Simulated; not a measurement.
# BAs monolayer under biaxial strain in the plane of the sheet

Aim: how do the optical modes of BAs monolayer shift and split under this strain?

Calculated with an electronic-structure code; DFT PBE, scalar-relativistic, plane waves, PAW; PAW set soft_1.

Most raw output is cut from this account.

**1. The starting structure**

The cell holds 2 atoms: 1 B and 1 As. Its edges and angles: a = 3.390 Å, b = 3.390 Å, c = 23.800 Å, α = 90.0°, β = 90.0°, γ = 120.0°. Vacuum lies along c. The height across the vacuum is the one that the program set for its solve, not the one typed.

**2. Relaxation**

The cell and atoms are relaxed, since residual forces and stress would shift the frequencies. The program lengthens the typed cell of 20.0 Å along the normal to 23.8 Å, as its cut-off of the electrostatics needs, and moves no atom.

File input.yaml:

```yaml
crystal:
  lattice:
    - [3.39, 0.0, 0.0]
    - [-1.695, 2.93583, 0.0]
    - [0.0, 0.0, 20.0]
  atoms:
    - { symbol: B, position: [0.333333, 0.666667, 0.5] }
    - { symbol: As, position: [0.666667, 0.333333, 0.5] }
  periodic: [true, true, false]
kpoints:
  mp_grid: { grid: [9, 9, 1] }
hamiltonian:
  xc: pbe
  pseudopotentials: { kind: paw, paw: { folder: soft_1 } }
scf:
  occupations: { method: gaussian, width: 0.02 }
output:
  forces: true
  stress: true
  eigenvalues: true
  write_density: true
  write_potential: true
  elf: true
  volumetric_format: npy
relax:
  adjacent_minimum: "off"
  f_tol: 0.005
  max_steps: 80
  cell: { stress_2d_tol: 0.02 }
```

Command:

```sh
> dft run input.yaml --threads 4 --pin off --max-ram 16384MiB --backend cpu --events-out ev --progress --plain --runs-dir out
```

It took 4.1 s on 4 threads of Arm Neoverse V2, shared host; peak memory 0.47 GiB.

Relaxation path:

| step | energy less that of the first step (eV) | largest force component (eV/Å) | volume (Å³) |
| --- | --- | --- | --- |
| 1 | 0.0000 | 0.0000 | 236.87 |
| 2 | -0.0002 | 0.0000 | 236.44 |
| 3 | -0.0003 | 0.0000 | 236.10 |
| 4* | -0.0003 | 0.0000 | 236.10 |

Relaxation steps marked * repeat the geometry before them on a plane-wave basis chosen anew for their cell, so energy and pressure can jump there.

Forces are held to the 12 operations that the run works with; a distortion that breaks them can't arise in this run.

| cell as run | before | after | change |
| --- | --- | --- | --- |
| a (Å) | 3.390 | 3.384 | -0.2 % |
| b (Å) | 3.390 | 3.384 | -0.2 % |

The relaxed structure:

```
B As
1.0
     3.38447    0.00000    0.00000
    -1.69223    2.93104    0.00000
     0.00000    0.00000   23.80000
B As
1 1
Cartesian
  0.0000 1.9540 10.0000
  1.6922 0.9770 10.0000
```

This step gave:

```yaml
gap_on_the_k_mesh: 0.7552 eV
area_per_atom: 4.96 Å²
```

Electrostatic potential energy in the ab plane at fractional z = 0.420, with atoms of B and As within 0.2 Å of it. With pseudopotentials it is smooth inside the atoms' cores, unlike the true potential.

Ten even steps from '_' (-47 eV) to '@' (17 eV):
```
************++++++++++************
**********++==----==++************
********++--..__..--++************
******++::________::++************
****++--__________--++****++++++++
++++==..________..==++++==========
==++--__________--++==------------
==++--..____..--++==----==++==----
==++==--::--==++==--==**####**==--
==++++++++++++==--==##@@@@@@##==--
++**********++----**@@@@@@@@**----
************==--==##@@@@@@##==--==
**********++==--++##@@@@##++--==++
**********++==--==**##**==--==++**
**********++==----====----==++****
**********++==----------==++******
************++========++**********
```
Columns run along a (3.4 Å; values clipped at the 3rd and 97th percentile), rows up along b (3.4 Å). Atoms in or near the plane, at fractional coordinates: B at (0.33, 0.67), As at (0.67, 0.33).

Valence density in the ab plane at fractional z = 0.420, with atoms of B and As within 0.2 Å of it. It is the smooth field of the valence electrons, not physical close to the nuclei.

Ten steps, logarithmic in the rise over the least value, from '_' (0 e/Å³) to '@' (41 e/Å³):
```
__________....::::::....__________
________....::::::::....__________
______......::::::......__________
____......::::::::......__________
........::......::................
....::::::....::::::..............
::::::::::..::::::::::::::::::::::
::::::::::::::::::::::::======::::
::::::......::::::::--++####++--::
::............::::--**%%@@%%**--::
..............::::++%%@@@@%%++::::
..________....::==##@@@@@@##==::..
__________....::==##%%%%##==::....
__________....::==++**++==::....__
__________....::::----::::....____
__________....::::::::::....______
__________....::::::::....________
```
Columns run along a (3.4 Å), rows up along b (3.4 Å). Atoms in or near the plane, at fractional coordinates: B at (0.33, 0.67), As at (0.67, 0.33).

ELF in the ab plane at fractional z = 0.420, with atoms of B and As within 0.2 Å of it. It is the smooth field of the valence electrons, not physical close to the nuclei.

Ten even steps from '_' (0.00) to '@' (0.90):
```
____..--++##@@@@@@@@@@##++--..____
__..::==**%%@@@@@@@@%%**==::..____
::--==++**************++==--::....
==++****++::....::++****++==------
**##%%**::______::**%%##**++====++
%%@@@@**..____..**@@@@%%**++++++##
@@@@@@**..__..**@@@@@@##**++++**##
@@@@@@**::::**@@@@@@%%**==--==**%%
@@@@@@**++**@@@@@@%%**--....--**%%
@@@@%%****%%@@@@%%**::______::**%%
%%##**++**##%%##**--________--**##
**++====++******==..______..==****
==--::--==++++++--..____..--++++++
::....::--==++++==--::--==++++==--
______..--==++************++==--..
______..--++####%%%%%%##**++--..__
______::==**%%@@@@@@@@%%**==::____
```
Columns run along a (3.4 Å), rows up along b (3.4 Å). Atoms in or near the plane, at fractional coordinates: B at (0.33, 0.67), As at (0.67, 0.33).

**3. Tight relaxation**

Phonons need small forces and stress, so the relaxation is finished with tight tolerances on 9×9×1 k points.

input.yaml, the sections that differ from step 2:

```yaml
crystal:
  lattice:
    - [3.3844683208, 0.0, 0.0]
    - [-1.6922341604, 2.9310355441, 0.0]
    - [0.0, 0.0, 23.8]
  atoms:
    - { symbol: B, position: [0.3333333333, 0.6666666667, 0.4201680672] }
    - { symbol: As, position: [0.6666666667, 0.3333333333, 0.4201680672] }
  periodic: [true, true, false]
scf:
  occupations: { method: fixed }
relax:
  adjacent_minimum: "off"
  f_tol: 0.001
  max_steps: 60
  cell: { stress_2d_tol: 0.002 }
# kpoints, hamiltonian, output: as in step 2
```

The job ended after 2.3 s (4 threads; peak memory 0.46 GiB).

Little changed from the start: no atom moved by 0.005 Å and no cell edge by 0.1 %.

ELF in the ab plane at fractional z = 0.420, with atoms of B and As within 0.2 Å of it. It is the smooth field of the valence electrons, not physical close to the nuclei.

Ten even steps from '_' (0.00) to '@' (0.90):
```
____..--++##@@@@@@@@@@##++--..____
__..::==**%%@@@@@@@@%%**==::..____
::--==++**************++==--::....
==++****++::....::++****++==------
**##%%**::______::**%%##**++====++
%%@@@@**..____..**@@@@%%**++++++##
@@@@@@**..__..**@@@@@@##**++++**##
@@@@@@**::::**@@@@@@%%**==--==**%%
@@@@@@**++**@@@@@@%%**--....--**%%
@@@@%%****%%@@@@%%**::______::**%%
%%##**++**##%%##**--________--**##
**++====++******==..______..==****
==--::--==++++++--..____..--++++++
::....::--==++++==--::--==++++==--
______..--==++************++==--..
______..--++####%%%%%%##**++--..__
______::==**%%@@@@@@@@%%**==::____
```
Columns run along a (3.4 Å), rows up along b (3.4 Å). Atoms in or near the plane, at fractional coordinates: B at (0.33, 0.67), As at (0.67, 0.33).

Valence density in the ab plane at fractional z = 0.420, with atoms of B and As within 0.2 Å of it. It is the smooth field of the valence electrons, not physical close to the nuclei.

Ten steps, logarithmic in the rise over the least value, from '_' (0 e/Å³) to '@' (41 e/Å³):
```
__________....::::::....__________
________....::::::::....__________
______......::::::......__________
____......::::::::......__________
........::......::................
....::::::....::::::..............
::::::::::..::::::::::::::::::::::
::::::::::::::::::::::::======::::
::::::......::::::::--++####++--::
::............::::--**%%@@%%**--::
..............::::++%%@@@@%%++::::
..________....::==##@@@@@@##==::..
__________....::==##%%%%##==::....
__________....::==++**++==::....__
__________....::::----::::....____
__________....::::::::::....______
__________....::::::::....________
```
Columns run along a (3.4 Å), rows up along b (3.4 Å). Atoms in or near the plane, at fractional coordinates: B at (0.33, 0.67), As at (0.67, 0.33).

Electrostatic potential energy in the ab plane at fractional z = 0.420, with atoms of B and As within 0.2 Å of it. With pseudopotentials it is smooth inside the atoms' cores, unlike the true potential.

Ten even steps from '0' (-47 eV) to '9' (17 eV):
```
66666655555666666
66666543345666666
66665310135666666
66652000025666666
66530000035665555
55410000145544444
45300000354333333
45310013543345433
45432345434677643
45555554347999743
56666653369999633
66666643479997434
66666543579975345
66666543467643456
66666543344334566
66666543333345666
66666654444566666
```
Columns run along a (3.4 Å; values clipped at the 3rd and 97th percentile), rows up along b (3.4 Å). Atoms in or near the plane, at fractional coordinates: B at (0.33, 0.67), As at (0.67, 0.33).

The forces vanish by symmetry, within the tolerances set.

**4. Modes at rest**

The force constants come from the linear response of the density to a displacement.

The modes at rest are the reference of the series.

input.yaml, the sections that differ from step 3:

```yaml
output:
  eigenvalues: true
phonons:
  method: dfpt
# crystal, kpoints, hamiltonian, scf: as in step 3
# relax: removed
```

The job ended after 8.2 s (4 threads; peak memory 0.7 GiB).

This step gave:

```yaml
sum_rule_residual_before_enforcement: 2.95e-4 eV/Å²
point_group: -6m2
highest_optical_mode_at_the_zone_centre_no_lo_to_term: 805.4 cm⁻¹
lowest_optical_zone_centre_mode: 185.8 cm⁻¹
```

Without the LO-TO term. Patterns of degenerate modes are one choice out of their space. The modes at Γ (shares of kinetic energy by element, %):

| mode | frequency (cm⁻¹) | symmetry | B % | As % |
| --- | --- | --- | --- | --- |
| 1 | 0.0 | acoustic | 13 | 87 |
| 2 | 0.0 | acoustic | 13 | 87 |
| 3 | 0.0 | acoustic | 13 | 87 |
| 4 | 185.8 | A2'' | 87 | 13 |
| 5 | 805.4 | E' | 87 | 13 |
| 6 | 805.4 | E' | 87 | 13 |

Displacements in mode 4 (185.8 cm⁻¹), the largest set to 1:
```
B1   0.00  0.00  1.00
As2  0.00  0.00 -0.14
```

Displacements in mode 5 (805.4 cm⁻¹), the largest set to 1:
```
B1   0.00  1.00  0.00
As2  0.00 -0.14  0.00
```

Before it was imposed, the acoustic sum rule was missed by 2.9e-4 eV/Å². Small misses are needed for a sound result but don't prove that mesh and cutoff are converged. The lowest optical mode is real, 186 cm⁻¹.

**5. Ground state of a member: biaxial strain of +5 % in the plane of the sheet**

The cell takes a biaxial strain of +5 % in the plane of the sheet. The cell is held, and symmetry fixes the atoms.

input.yaml, the sections that differ from step 4:

```yaml
crystal:
  lattice:
    - [3.5536917368, 0.0, 0.0]
    - [-1.7768458684, 3.0775873213, 0.0]
    - [0.0, 0.0, 23.8]
  atoms:
    - { symbol: B, position: [0.3333333333, 0.6666666667, 0.4201680672] }
    - { symbol: As, position: [0.6666666667, 0.3333333333, 0.4201680672] }
  periodic: [true, true, false]
scf:
  occupations: { method: gaussian, width: 0.02 }
output:
  forces: true
  stress: true
  eigenvalues: true
# kpoints, hamiltonian: as in step 4
# phonons: removed
```

Wall time 1.2 s (4 threads); peak memory 0.44 GiB; 4 s of CPU time.

This step gave:

```yaml
gap_on_the_k_mesh: 0.8327 eV
area_per_atom: 5.468 Å²
```

The forces vanish by symmetry.

**6. Zone-centre modes of the member: biaxial strain of +5 % in the plane of the sheet**

The zone-centre modes follow for biaxial strain of +5 % in the plane of the sheet.

Changes to input.yaml since step 5:

```diff
@@ -15,6 +15,6 @@
 scf:
-  occupations: { method: gaussian, width: 0.02 }
+  occupations: { method: fixed }
 output:
-  forces: true
-  stress: true
   eigenvalues: true
+phonons:
+  method: dfpt
```

Elapsed: 9.6 s, on 4 threads; peak memory 0.73 GiB; 35 s of CPU time.

Numbers from this step:

* sum-rule residual before enforcement: 1.31e-4 eV/Å²
* highest optical mode at the zone centre (no LO-TO term): 659.5 cm⁻¹
* lowest optical zone-centre mode: 193.1 cm⁻¹

Without the LO-TO term. Patterns of degenerate modes are one choice out of their space. Modes at Γ, with each element's share of the kinetic energy:

| mode | frequency (cm⁻¹) | symmetry | B % | As % |
| --- | --- | --- | --- | --- |
| 1 | 0.0 | acoustic | 13 | 87 |
| 2 | 0.0 | acoustic | 13 | 87 |
| 3 | 0.0 | acoustic | 13 | 87 |
| 4 | 193.1 | A2'' | 87 | 13 |
| 5 | 659.5 | E' | 87 | 13 |
| 6 | 659.5 | E' | 87 | 13 |

Displacements in mode 4 (193.1 cm⁻¹), the largest set to 1:
```
B1   0.00  0.00  1.00
As2  0.00  0.00 -0.14
```

Displacements in mode 5 (659.5 cm⁻¹), the largest set to 1:
```
B1   0.00  1.00  0.00
As2  0.00 -0.14  0.00
```

The lowest optical mode is real, 193 cm⁻¹, and the highest lies at 659.5 cm⁻¹.

Between step 4 and this run (strain 5 %) the value for the highest optical mode at the zone centre (no LO-TO term) moves from 805 cm⁻¹ to 660 cm⁻¹ (-18 %).

**7. Ground state of a member: biaxial strain of -3 % in the plane of the sheet**

The cell takes a biaxial strain of -3 % in the plane of the sheet. The cell is held, and symmetry fixes the atoms.

input.yaml, the sections that differ from step 6:

```yaml
crystal:
  lattice:
    - [3.2829342712, 0.0, 0.0]
    - [-1.6414671356, 2.8431044778, 0.0]
    - [0.0, 0.0, 23.8]
  atoms:
    - { symbol: B, position: [0.3333333333, 0.6666666667, 0.4201680672] }
    - { symbol: As, position: [0.6666666667, 0.3333333333, 0.4201680672] }
  periodic: [true, true, false]
scf:
  occupations: { method: gaussian, width: 0.02 }
output:
  forces: true
  stress: true
  eigenvalues: true
# kpoints, hamiltonian: as in step 6
# phonons: removed
```

Wall time 1 s (4 threads); peak memory 0.42 GiB; 3.5 s of CPU time.

This step gave:

```yaml
gap_on_the_k_mesh: 0.6852 eV
area_per_atom: 4.667 Å²
```

The forces vanish by symmetry.

**8. Modes of this member: biaxial strain of -3 % in the plane of the sheet**

The zone-centre modes follow for biaxial strain of -3 % in the plane of the sheet.

Changes to input.yaml since step 7:

```diff
@@ -15,6 +15,6 @@
 scf:
-  occupations: { method: gaussian, width: 0.02 }
+  occupations: { method: fixed }
 output:
-  forces: true
-  stress: true
   eigenvalues: true
+phonons:
+  method: dfpt
```

Wall time 8.3 s (4 threads); peak memory 0.69 GiB.

Numbers from this step:

```
sum-rule residual before enforcement                    : 6.12e-5 eV/Å²
highest optical mode at the zone centre (no LO-TO term) : 902.5 cm⁻¹
lowest optical zone-centre mode                         : 146.1 cm⁻¹
```

Without the LO-TO term. Patterns of degenerate modes are one choice out of their space. Modes at Γ, with each element's share of the kinetic energy:

| mode | frequency (cm⁻¹) | symmetry | B % | As % |
| --- | --- | --- | --- | --- |
| 1 | 0.0 | acoustic | 13 | 87 |
| 2 | 0.0 | acoustic | 13 | 87 |
| 3 | 0.0 | acoustic | 13 | 87 |
| 4 | 146.1 | A2'' | 87 | 13 |
| 5 | 902.5 | E' | 87 | 13 |
| 6 | 902.5 | E' | 87 | 13 |

The lowest optical mode is real, 146 cm⁻¹, and the highest lies at 902.5 cm⁻¹.

For the highest optical mode at the zone centre (no LO-TO term), step 4 gave 805 cm⁻¹; this run, with strain -3 %, gives 903 cm⁻¹ (+12 %).

**9. The series together**

The members are set side by side, also those not shown above.

Energies are extrapolated to zero smearing, and E0 is that at rest; the cell is clamped and the atoms are relaxed. State of the crystal along the series:

| strain (%) | E - E0 (meV/atom) | gap on mesh (eV) |
| --- | --- | --- |
| -3 | 48.91 | 0.6852 |
| -2 | 21.08 | 0.7106 |
| -1 | 5.11 | 0.7341 |
| 0 | 0 | 0.7552 |
| 1 | 4.815 | 0.7742 |
| 2 | 18.68 | 0.7915 |
| 3 | 40.78 | 0.8069 |
| 4 | 70.35 | 0.8204 |
| 5 | 106.7 | 0.8327 |

Optical modes are counted from below at rest and tracked from member to member by their patterns, and modes that stay within 0.3 cm⁻¹ of each other stand once; labels, where given, are those at rest; the cell is clamped and the atoms are relaxed. Optical modes along the series:

| strain (%) | optical mode 1 A2'' (cm⁻¹) | optical mode 2 E' (cm⁻¹) |
| --- | --- | --- |
| -3 | 146.1 | 902.5 |
| -2 | 164 | 869.3 |
| -1 | 176.8 | 836.9 |
| 0 | 185.8 | 805.4 |
| 1 | 191.7 | 774.7 |
| 2 | 195.2 | 744.8 |
| 3 | 196.4 | 715.7 |
| 4 | 195.7 | 687.3 |
| 5 | 193.1 | 659.5 |

Value and slope at zero strain of a cubic (a lower polynomial where under five rows exist) through the rows within 2 % of rest. Slopes at rest:

| mode | frequency (cm⁻¹) | shift per percent of strain (cm⁻¹) |
| --- | --- | --- |
| optical mode 1 A2'' | 185.8 | 7.37 |
| optical mode 2 E' | 805.4 | -31.1 |

**10. Results**

```
members                                                          : 9
highest optical mode at the zone centre (no LO-TO term), at rest : 805.4 cm⁻¹
optical mode 1 A2'', shift per percent                           : 7.37 cm⁻¹
optical mode 2 E', shift per percent                             : -31.10 cm⁻¹
```

In words: Within 2 % of rest optical mode 1 A2'' bends away from a straight line, so a single slope holds only near rest. The fastest shift in the table of slopes is -31.1 cm⁻¹ for each percent (optical mode 2 E'). These are harmonic frequencies at zero temperature: anharmonic shifts, linewidths and thermal expansion are left out. The starting cell was built on a prototype and not taken from a measurement. Only the zone centre was solved, so an instability at another wavevector cannot show here. In a sheet the LO-TO splitting vanishes at the zone centre, so no such term is missing here.

[Logs are printed without paths, hosts, clocks, repeated set-up lines and the standing remarks that a program may print on its own settings, such as how far it seeks lower states.]

[Hosts, paths, dates, database ids (printed as entryN), source tags and the programs' standing remarks are cut or masked in the printed files.]
